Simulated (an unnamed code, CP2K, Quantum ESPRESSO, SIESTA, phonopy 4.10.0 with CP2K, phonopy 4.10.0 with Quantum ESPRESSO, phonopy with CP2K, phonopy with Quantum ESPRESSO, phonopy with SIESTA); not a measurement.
# As (P-3m1): zone-centre modes from displaced atoms

Is this structure of As (P-3m1) stable at the zone centre, and do the programs agree?

Main program and level: Quantum ESPRESSO 7.5; DFT LDA, scalar-relativistic, plane waves, JTH PAW pseudopotentials (first level).

### Step 1. The structure

The cell holds 2 atoms: 2 As. Its edges and angles: a = 3.610 Å, b = 3.610 Å, c = 20.000 Å, α = 90.0°, β = 90.0°, γ = 120.0°. Vacuum lies along c.

### Step 2. A first look

A cheap run with smearing and empty bands tells whether the crystal has a gap, which sets the smearing width and the k meshes later on.

This step: DFT LDA, scalar-relativistic, plane waves, PAW (unnamed code).

Input file input.yaml:

```yaml
crystal:
  lattice:
    - [3.61, 0.0, 0.0]
    - [-1.805, 3.12635, 0.0]
    - [0.0, 0.0, 20.0]
  atoms:
    - { symbol: As, position: [0.333333, 0.666667, 0.53475] }
    - { symbol: As, position: [0.666667, 0.333333, 0.46525] }
kpoints:
  mp_grid: { grid: [6, 6, 1] }
hamiltonian:
  xc: lda
scf:
  occupations: { method: gaussian, width: 0.1 }
output:
  forces: true
  stress: true
  eigenvalues: true
```

Launch:

```
$ dft run input.yaml --threads 2 --pin off --max-ram 5120MiB --backend cpu --events-out ev --progress --plain --runs-dir out
```

Numbers of over 12 decimals in the logs are rounded to 6 here.

The log of the run:

```text
Warning: the atoms were moved onto the symmetric positions of the space group found under crystal.symmetry.tolerance 1.0e-5 (fractional; no operation is sought that the atoms, as they stand in a round, miss by more than twice it, and no atom is moved by as much as it), and the run uses the moved positions. Before a round's move an operation carried an atom to 3.61e-6 Å from where it should land, the largest such dist [...]
Engine: dft, aarch64-unknown-linux-gnu
Pseudopotentials: kind: paw
Pseudopotential: As, paw, valence charge 15, recommended cutoff 420 eV (normal), As.paw
Functional definition: SPW92
  exchange = slater_x
  correlation = pw_c
Crystal: 2 atoms, lattice volume = 225.722 Å³
Basis set: ecut = 420 eV, 4363 PW (Γ)
Bands: 19, of which v1, the nominal top of the filled ones, is band 15 counted from 1 (14 counted from 0)
Symmetry: 12 space group operations
[...]
E_ewald      = 5764.368279
  E_core_change = 4.150460  (= ΣΔE_core)
  E_smearing   = -0.000000  (= −TS)
  E_closure    = -0.000000  (closes the sum)
  Σ components = -9546.966823   (vs F -9546.966823, Δ=0.00e0)
--- Forces (eV/Å), atoms counted from 1 ---
  atom   1  As    -0.00000000    -0.00000000    -0.46993659
  atom   2  As     0.00000000     0.00000000     0.46993659
  max |Σ_I F_I| component: 1.16e-18 eV/Å
--- Stress (GPa, compression-positive) ---
       -0.940526       0.000000       0.000000
        0.000000      -0.940526       0.000000
        0.000000       0.000000      -0.463996
  P = ⅓ Tr σ = -0.7817 GPa (-7.817 kbar)
--- Band table (eV; the first three rows and the last of 7) ---
  k-point 0: bands = [... 11 lower, -9.9483, -3.2593, -2.7208, -2.7208, -0.9213, 0.7479, 0.7479, 2.3194]
  k-point 1: bands = [... 11 lower, -9.9551, -4.9276, -3.3776, -3.1148, -0.5387, 1.2643, 1.3625, 2.7605]
  k-point 2: bands = [... 11 lower, -10.6905, -6.3163, -4.2470, -3.4657, -1.1693, 1.0712, 1.7687, 3.7626]
  k-point 6: bands = [... 11 lower, -12.6910, -7.0575, -4.6869, -4.6869, -0.7576, 1.7911, 1.7911, 5.2930]
[key lines of the parts left out:]
SCF converged after 6 iterations
Free energy (F): -9546.966823 eV
Fermi energy:    -1.948559 eV
```

Elapsed: 1 s, on 2 threads of Arm Neoverse V1, shared host; peak memory 0.36 GiB; 1.8 s of CPU time.

Worked out from the results:

| Property | Result |
| --- | --- |
| gap on the k-mesh | 1.552 eV |
| area per atom | 5.643 Å² |

A gap of 1.6 eV opens on this mesh, so the crystal is taken as an insulator.

### Step 3. The level's own cell, Quantum ESPRESSO LDA

A level has its own equilibrium cell, which is sought here; levels that aren't relaxed below take the first one's cell. Plane waves with JTH PAW potentials: the basis doesn't move with the atoms and converges with the cutoff.

This step: DFT LDA, scalar-relativistic, plane waves, JTH PAW pseudopotentials (Quantum ESPRESSO 7.5).

Input file relax.py:

```python
import os
import numpy as np
from ase.io import read, write
from ase.calculators.espresso import Espresso, EspressoProfile
from ase.constraints import FixSymmetry
from ase.optimize import BFGS
from ase.filters import FrechetCellFilter

def calculator(label):
    return Espresso(profile=EspressoProfile(command='mpirun -n 2 pw.x -nk 2', pseudo_dir=os.path.abspath('pseudo')), directory=label,
                    pseudopotentials={'As': 'As.upf'}, kpts=(9, 9, 1),
                    input_data=dict(ecutwfc=40.0, ecutrho=200.0, occupations='smearing', smearing='gaussian', degauss=0.002, conv_thr=1e-10,
                                    mixing_beta=0.7, electron_maxstep=200, tprnfor=True, tstress=True))

atoms = read('POSCAR')
atoms.set_constraint(FixSymmetry(atoms, symprec=1e-3))
atoms.calc = calculator('relax')
opt = BFGS(FrechetCellFilter(atoms, mask=[1, 1, 0, 0, 0, 1]), trajectory='relax.traj')
if not opt.run(fmax=0.002, steps=80):
    raise RuntimeError('relaxation not converged')
print('cell', atoms.cell.cellpar().round(4), 'volume per atom', round(atoms.get_volume() / len(atoms), 4))
```

Input file POSCAR:

```
As
 1.0000000000000000
     3.6099999999999999    0.0000000000000000    0.0000000000000000
    -1.8049999999999999    3.1263500000000000    0.0000000000000000
     0.0000000000000000    0.0000000000000000   20.0000000000000000
 As 
   2
Direct
  0.3333330000000000  0.6666670000000000  0.5347499999999999
  0.6666670000000001  0.3333330000000000  0.4652500000000000
```

Launch:

```
$ python relax.py
```

The log of the run:

```text
[clock times left out]
Step          Energy          fmax
BFGS:    0    -9545.036323        0.696874
BFGS:    1    -9545.052481        0.547360
BFGS:    2    -9545.071011        0.282294
BFGS:    3    -9545.073172        0.221128
BFGS:    4    -9545.076772        0.001465
cell [  3.5127   3.5127  20.      90.      90.     120.    ] volume per atom 106.859
```

Relaxation path:

| step | energy less that of the first step (eV) | largest force (eV/Å) | volume (Å³) |
| --- | --- | --- | --- |
| 1 | 0.0000 | 0.4172 | 225.72 |
| 2 | -0.0162 | 0.2111 | 223.49 |
| 3 | -0.0347 | 0.2823 | 217.11 |
| 4 | -0.0368 | 0.2211 | 216.42 |
| 5 | -0.0404 | 0.0015 | 213.72 |

| cell as run | before | after | change |
| --- | --- | --- | --- |
| a (Å) | 3.610 | 3.513 | -2.7 % |
| b (Å) | 3.610 | 3.513 | -2.7 % |

Final coordinates:

```cif
data_structure
_symmetry_space_group_name_H-M 'P 1'
_symmetry_Int_Tables_number 1
_cell_length_a 3.5127
_cell_length_b 3.5127
_cell_length_c 20.0000
_cell_angle_alpha 90.000
_cell_angle_beta 90.000
_cell_angle_gamma 120.000
_cell_volume 213.72
loop_
_atom_site_label
_atom_site_type_symbol
_atom_site_fract_x
_atom_site_fract_y
_atom_site_fract_z
_atom_site_occupancy
As1 As 0.33333 0.66667 0.53459 1
As2 As 0.66667 0.33333 0.46541 1
```

Worked out from the results:

| Item | Value |
| --- | --- |
| area per atom | 5.343 Å² |

The free energy falls by 20.2 meV an atom, and the optimiser's largest gradient, the cell's included, ends at 0.001 eV/Å.

### Step 4. Displaced cells, Quantum ESPRESSO LDA (own cell)

At the zone centre all cells move alike, so single atoms of the unit cell are moved, by 0.03 Å along the few directions that symmetry leaves unlike. In this tall cell the chosen directions point almost along c, so the in-plane shifts are only some thousandths of an Å and the in-plane and shear modes carry more noise.

Input file forces.py:

```python
import os
import numpy as np
from ase.io import read, write
from ase.calculators.espresso import Espresso, EspressoProfile
from glob import glob

def calculator(label):
    return Espresso(profile=EspressoProfile(command='mpirun -n 2 pw.x -nk 2', pseudo_dir=os.path.abspath('pseudo')), directory=label,
                    pseudopotentials={'As': 'As.upf'}, kpts=(9, 9, 1),
                    input_data=dict(ecutwfc=40.0, ecutrho=200.0, occupations='smearing', smearing='gaussian', degauss=0.002, conv_thr=1e-10,
                                    mixing_beta=0.7, electron_maxstep=200, tprnfor=True, tstress=False))

forces = []
for name in sorted(glob('POSCAR-*')):
    atoms = read(name, format='vasp')
    atoms.calc = calculator(name.replace('POSCAR', 'disp'))
    forces.append(atoms.get_forces())
    print(name, 'energy', round(atoms.get_potential_energy(), 6), 'eV  largest force', round(float(abs(forces[-1]).max()), 5), 'eV/A', flush=True)
np.save('forces.npy', np.array(forces))
```

Input file POSCAR:

```
As
 1.0000000000000000
     3.5126938193319424    0.0000000000000000    0.0000000000000000
    -1.7563469096659712    3.0420820832580473    0.0000000000000000
     0.0000000000000000    0.0000000000000000   20.0000000000000000
 As 
   2
Direct
  0.3333333333333334  0.6666666666666666  0.5345889000000000
  0.6666666666666666  0.3333333333333334  0.4654111000000001
```

Input file displace.py:

```python
import phonopy
from phonopy.interface.calculator import read_crystal_structure, write_supercells_with_displacements

cell, info = read_crystal_structure('POSCAR', interface_mode='vasp')
ph = phonopy.Phonopy(cell, supercell_matrix=[1, 1, 1], primitive_matrix='P')
ph.generate_displacements(distance=0.03)
write_supercells_with_displacements('vasp', ph.supercell, ph.supercells_with_displacements)
ph.save('phonopy_disp.yaml')
print(len(ph.supercells_with_displacements), 'displaced supercells of', len(ph.supercell), 'atoms')
```

Launch:

```
$ python displace.py
$ python forces.py
```

The log of the run:

```text
POSCAR-001 energy -9545.070691 eV  largest force 0.40055 eV/A
POSCAR-002 energy -9545.070632 eV  largest force 0.41108 eV/A
```

The largest force component is 0.41 eV/Å.

### Step 5. Force constants by phonopy, Quantum ESPRESSO LDA (own cell)

Forces over shifts give the constants, symmetry fills in the rest, and the drift of the forces is removed so that the acoustic modes vanish at Γ.

Input file phonons.py:

```python
import numpy as np
import phonopy

ph = phonopy.load('phonopy_disp.yaml', produce_fc=False, is_nac=False)
f = np.load('forces.npy')
ph.forces = f - f.mean(axis=1, keepdims=True)
ph.produce_force_constants()
ph.symmetrize_force_constants()
ph.run_qpoints([[0, 0, 0]])
print('THz', np.round(ph.qpoints.frequencies[0], 3))
ph.set_irreps([0, 0, 0], degeneracy_tolerance=0.05)
ph.show_irreps()
```

Launch:

```
$ python phonons.py
```

The log of the run:

```text
THz [-0.    -0.    -0.     7.417  7.417  9.466]

-------------------------------
  Irreducible representations
-------------------------------
q-point: [0. 0. 0.]
Point group: -3m
Point group at q-point: -3m

Original rotation matrices:

     1         2         3         4         5         6
 --------  --------  --------  --------  --------  --------
  1  0  0  -1  0  0   0 -1  0   0  1  0  -1  1  0   1 -1  0
  0  1  0   0 -1  0   1 -1  0  -1  1  0  -1  0  0   1  0  0
  0  0  1   0  0 -1   0  0  1   0  0 -1   0  0  1   0  0 -1

     7         8         9        10        11        12
 --------  --------  --------  --------  --------  --------
  0  1  0   0 -1  0   1 -1  0  -1  1  0  -1  0  0   1  0  0
  1  0  0  -1  0  0   0 -1  0   0  1  0  -1  1  0   1 -1  0
  0  0 -1   0  0  1   0  0 -1   0  0  1   0  0 -1   0  0  1

Transformation matrix:

 1.000 -0.000  0.000
 0.000  1.000  0.000
 0.000  0.000  1.000

Rotation matrices after transformation matrix:

     E         i        C3        S6        C3        S6
 --------  --------  --------  --------  --------  --------
  1  0  0  -1  0  0   0 -1  0   0  1  0  -1  1  0   1 -1  0
  0  1  0   0 -1  0   1 -1  0  -1  1  0  -1  0  0   1  0  0
  0  0  1   0  0 -1   0  0  1   0  0 -1   0  0  1   0  0 -1

    C2'       sgd       C2'       sgd       C2'       sgd
 --------  --------  --------  --------  --------  --------
  0  1  0   0 -1  0   1 -1  0  -1  1  0  -1  0  0   1  0  0
  1  0  0  -1  0  0   0 -1  0   0  1  0  -1  1  0   1 -1  0
  0  0 -1   0  0  1   0  0 -1   0  0  1   0  0 -1   0  0  1

Character table:

  1 (  -0.000): Not found. Try adjusting tolerance value in IRREPS.
    ( 3,   0.0) ( 3, 180.0) ( 0,   0.0) ( 0,   0.0) ( 0,   0.0) ( 0,   0.0)
    ( 1, 180.0) ( 1,   0.0) ( 1, 180.0) ( 1,   0.0) ( 1, 180.0) ( 1,   0.0)

  4 (   7.417): Eg
    ( 2,   0.0) ( 2,   0.0) ( 1, 180.0) ( 1, 180.0) ( 1, 180.0) ( 1, 180.0)
    ( 0,   0.0) ( 0,   0.0) ( 0,   0.0) ( 0,   0.0) ( 0,   0.0) ( 0,   0.0)

  6 (   9.466): A1g
    ( 1,   0.0) ( 1,   0.0) ( 1,   0.0) ( 1,   0.0) ( 1,   0.0) ( 1,   0.0)
    ( 1,   0.0) ( 1,   0.0) ( 1,   0.0) ( 1,   0.0) ( 1,   0.0) ( 1,   0.0)
```

Numbers from this step:

```
highest optical zone-centre mode (no LO-TO term) : 315.8 cm⁻¹
lowest optical zone-centre mode                  : 247.4 cm⁻¹
```

No LO-TO term; unit eigenvectors of the mass-weighted matrix. Modes at Γ:

| mode | frequency (cm⁻¹) |
| --- | --- |
| 1 | 0.0 |
| 2 | 0.0 |
| 3 | 0.0 |
| 4 | 247.4 |
| 5 | 247.4 |
| 6 | 315.7 |

Displacements in mode 4 (247.4 cm⁻¹), the largest set to 1:
```
As1  0.06 -1.00  0.00
As2 -0.06  1.00  0.00
```

Displacements in mode 6 (315.7 cm⁻¹), the largest set to 1:
```
As1  0.00  0.00 -1.00
As2  0.00  0.00  1.00
```

The lowest optical mode at Γ lies at 247 cm⁻¹.

### Step 6. Relaxing the cell, CP2K LDA DZVP-MOLOPT-SR-GTH

A level has its own equilibrium cell, which is sought here; levels that aren't relaxed below take the first one's cell. Gaussian orbitals (DZVP-MOLOPT-SR-GTH) carry the states and a plane-wave grid the density; both limit the forces.

This step: DFT LDA, Gaussian and plane waves, DZVP-MOLOPT-SR-GTH basis, GTH pseudopotentials (CP2K 2026.2).

Input file relax.py:

```python
import os
import numpy as np
from ase.io import read, write
from ase.units import Rydberg
from ase.calculators.cp2k import CP2K
from ase.constraints import FixSymmetry
from ase.optimize import BFGS
from ase.filters import FrechetCellFilter

INP = '''&FORCE_EVAL
 &DFT
  &XC
   &XC_FUNCTIONAL PADE
   &END
  &END
  &MGRID
   REL_CUTOFF 60
  &END
  &QS
   EPS_DEFAULT 1E-12
  &END
  &KPOINTS
   SCHEME MONKHORST-PACK 9 9 1
   GAMMA_CENTERED T
  &END
  &SCF
   EPS_SCF 2E-8
   SCF_GUESS ATOMIC
   ADDED_MOS 8
   &DIAGONALIZATION
   &END
   &MIXING
    METHOD BROYDEN_MIXING
    ALPHA 0.2
    NBUFFER 10
   &END
   &SMEAR
    METHOD FERMI_DIRAC
    ELECTRONIC_TEMPERATURE 300
   &END
  &END
 &END
&END'''

def calculator(label):
    return CP2K(command='mpirun -n 2 cp2k.psmp -s', label=label, xc=None, basis_set='DZVP-MOLOPT-SR-GTH', basis_set_file='BASIS_MOLOPT',
                potential_file='GTH_POTENTIALS', pseudo_potential='GTH-PADE', cutoff=500 * Rydberg, max_scf=200,
                stress_tensor=True, print_level='MEDIUM', inp=INP)

atoms = read('POSCAR')
atoms.set_constraint(FixSymmetry(atoms, symprec=1e-3))
atoms.calc = calculator('relax')
opt = BFGS(FrechetCellFilter(atoms, mask=[1, 1, 0, 0, 0, 1]), trajectory='relax.traj')
if not opt.run(fmax=0.002, steps=80):
    raise RuntimeError('relaxation not converged')
print('cell', atoms.cell.cellpar().round(4), 'volume per atom', round(atoms.get_volume() / len(atoms), 4))
```

POSCAR is that of step 4.

Launch:

```
$ python relax.py
```

The log of the run:

```text
[clock times left out]
Step          Energy          fmax
BFGS:    0     -346.363683        0.168767
BFGS:    1     -346.364342        0.096185
BFGS:    2     -346.364656        0.015263
BFGS:    3     -346.364663        0.013383
BFGS:    4     -346.364679        0.001615
cell [  3.5118   3.5118  20.      90.      90.     120.    ] volume per atom 106.803
```

The steps of the relaxation:

| step | energy less that of the first step (eV) | largest force (eV/Å) | volume (Å³) |
| --- | --- | --- | --- |
| 1 | 0.0000 | 0.1688 | 213.72 |
| 2 | -0.0007 | 0.0962 | 213.82 |
| 3 | -0.0010 | 0.0039 | 213.90 |
| 4 | -0.0010 | 0.0015 | 213.85 |
| 5 | -0.0010 | 0.0016 | 213.61 |

| cell as run | before | after | change |
| --- | --- | --- | --- |
| a (Å) | 3.513 | 3.512 | -0.0 % |
| b (Å) | 3.513 | 3.512 | -0.0 % |

Final coordinates:

```
As
1.0
     3.51177    0.00000    0.00000
    -1.75589    3.04128    0.00000
     0.00000    0.00000   20.00000
As
2
Direct
  0.33333 0.66667 0.53489
  0.66667 0.33333 0.46511
```

Numbers from this step:

```
area per atom : 5.34 Å²
```

The free energy falls by 0.5 meV an atom, and the optimiser's largest gradient, the cell's included, ends at 0.002 eV/Å.

### Step 7. Displaced cells, CP2K LDA DZVP-MOLOPT-SR-GTH (own cell)

In this tall cell the chosen directions point almost along c, so the in-plane shifts are only some thousandths of an Å and the in-plane and shear modes carry more noise.

Input file forces.py:

```python
import os
import numpy as np
from ase.io import read, write
from ase.units import Rydberg
from ase.calculators.cp2k import CP2K
from glob import glob

INP = '''&FORCE_EVAL
 &DFT
  &XC
   &XC_FUNCTIONAL PADE
   &END
  &END
  &MGRID
   REL_CUTOFF 60
  &END
  &QS
   EPS_DEFAULT 1E-12
  &END
  &KPOINTS
   SCHEME MONKHORST-PACK 9 9 1
   GAMMA_CENTERED T
  &END
  &SCF
   EPS_SCF 2E-8
   SCF_GUESS ATOMIC
   ADDED_MOS 8
   &DIAGONALIZATION
   &END
   &MIXING
    METHOD BROYDEN_MIXING
    ALPHA 0.2
    NBUFFER 10
   &END
   &SMEAR
    METHOD FERMI_DIRAC
    ELECTRONIC_TEMPERATURE 300
   &END
  &END
 &END
&END'''

def calculator(label):
    return CP2K(command='mpirun -n 2 cp2k.psmp -s', label=label, xc=None, basis_set='DZVP-MOLOPT-SR-GTH', basis_set_file='BASIS_MOLOPT',
                potential_file='GTH_POTENTIALS', pseudo_potential='GTH-PADE', cutoff=500 * Rydberg, max_scf=200,
                stress_tensor=False, print_level='MEDIUM', inp=INP)

forces = []
for name in sorted(glob('POSCAR-*')):
    atoms = read(name, format='vasp')
    atoms.calc = calculator(name.replace('POSCAR', 'disp'))
    forces.append(atoms.get_forces())
    print(name, 'energy', round(atoms.get_potential_energy(), 6), 'eV  largest force', round(float(abs(forces[-1]).max()), 5), 'eV/A', flush=True)
    atoms.calc.close()
np.save('forces.npy', np.array(forces))
```

Input file POSCAR:

```
As
 1.0000000000000000
     3.5117729824922628    0.0000000000000000    0.0000000000000000
    -1.7558864912461314    3.0412846151621449    0.0000000000000000
     0.0000000000000000    0.0000000000000000   20.0000000000000000
 As 
   2
Direct
  0.3333333333333333  0.6666666666666666  0.5348927000000000
  0.6666666666666666  0.3333333333333333  0.4651073000000001
```

displace.py is that of step 4.

Launch:

```
$ python displace.py
$ python forces.py
```

The log of the run:

```text
POSCAR-001 energy -346.358388 eV  largest force 0.41367 eV/A
POSCAR-002 energy -346.358318 eV  largest force 0.42619 eV/A
```

The largest force component is 0.43 eV/Å.

### Step 8. From forces to phonons, CP2K LDA DZVP-MOLOPT-SR-GTH (own cell)

phonons.py is that of step 5.

Launch:

```
$ python phonons.py
```

The log of the run:

```text
THz [-0.    -0.     0.     7.643  7.643  9.629]

-------------------------------
  Irreducible representations
-------------------------------
q-point: [0. 0. 0.]
Point group: -3m
Point group at q-point: -3m

Original rotation matrices:

     1         2         3         4         5         6
 --------  --------  --------  --------  --------  --------
  1  0  0  -1  0  0   0 -1  0   0  1  0  -1  1  0   1 -1  0
  0  1  0   0 -1  0   1 -1  0  -1  1  0  -1  0  0   1  0  0
  0  0  1   0  0 -1   0  0  1   0  0 -1   0  0  1   0  0 -1

     7         8         9        10        11        12
 --------  --------  --------  --------  --------  --------
  0  1  0   0 -1  0   1 -1  0  -1  1  0  -1  0  0   1  0  0
  1  0  0  -1  0  0   0 -1  0   0  1  0  -1  1  0   1 -1  0
  0  0 -1   0  0  1   0  0 -1   0  0  1   0  0 -1   0  0  1

Transformation matrix:

 1.000  0.000  0.000
 0.000  1.000  0.000
 0.000  0.000  1.000

Rotation matrices after transformation matrix:

     E         i        C3        S6        C3        S6
 --------  --------  --------  --------  --------  --------
  1  0  0  -1  0  0   0 -1  0   0  1  0  -1  1  0   1 -1  0
  0  1  0   0 -1  0   1 -1  0  -1  1  0  -1  0  0   1  0  0
  0  0  1   0  0 -1   0  0  1   0  0 -1   0  0  1   0  0 -1

    C2'       sgd       C2'       sgd       C2'       sgd
 --------  --------  --------  --------  --------  --------
  0  1  0   0 -1  0   1 -1  0  -1  1  0  -1  0  0   1  0  0
  1  0  0  -1  0  0   0 -1  0   0  1  0  -1  1  0   1 -1  0
  0  0 -1   0  0  1   0  0 -1   0  0  1   0  0 -1   0  0  1

Character table:

  1 (   0.000): Not found. Try adjusting tolerance value in IRREPS.
    ( 3,   0.0) ( 3, 180.0) ( 0,   0.0) ( 0,   0.0) ( 0,   0.0) ( 0,   0.0)
    ( 1, 180.0) ( 1,   0.0) ( 1, 180.0) ( 1,   0.0) ( 1, 180.0) ( 1,   0.0)

  4 (   7.643): Eg
    ( 2,   0.0) ( 2,   0.0) ( 1, 180.0) ( 1, 180.0) ( 1, 180.0) ( 1, 180.0)
    ( 0,   0.0) ( 0,   0.0) ( 0,   0.0) ( 0,   0.0) ( 0,   0.0) ( 0,   0.0)

  6 (   9.629): A1g
    ( 1,   0.0) ( 1,   0.0) ( 1,   0.0) ( 1,   0.0) ( 1,   0.0) ( 1,   0.0)
    ( 1,   0.0) ( 1,   0.0) ( 1,   0.0) ( 1,   0.0) ( 1,   0.0) ( 1,   0.0)
```

Worked out from the results:

```yaml
highest_optical_zone_centre_mode_no_lo_to_term: 321.2 cm⁻¹
lowest_optical_zone_centre_mode: 254.9 cm⁻¹
```

No LO-TO term; unit eigenvectors of the mass-weighted matrix. Modes at Γ:

| mode | frequency (cm⁻¹) |
| --- | --- |
| 1 | 0.0 |
| 2 | 0.0 |
| 3 | 0.0 |
| 4 | 254.9 |
| 5 | 254.9 |
| 6 | 321.2 |

The highest optical mode goes from 316 cm⁻¹ in the first level to 321 cm⁻¹, in a cell 0.1 % smaller, which alone would push it that way.

(Continued in part 2 of 2.)

[Host names and launcher messages were left out of these logs when they were recorded.]

[Logs are printed without paths, hosts, clocks, repeated set-up lines and the standing remarks that a program may print on its own settings, such as how far it seeks lower states.]

[Hosts, paths, dates, database ids (printed as entryN), source tags and the programs' standing remarks are cut or masked in the printed files.]
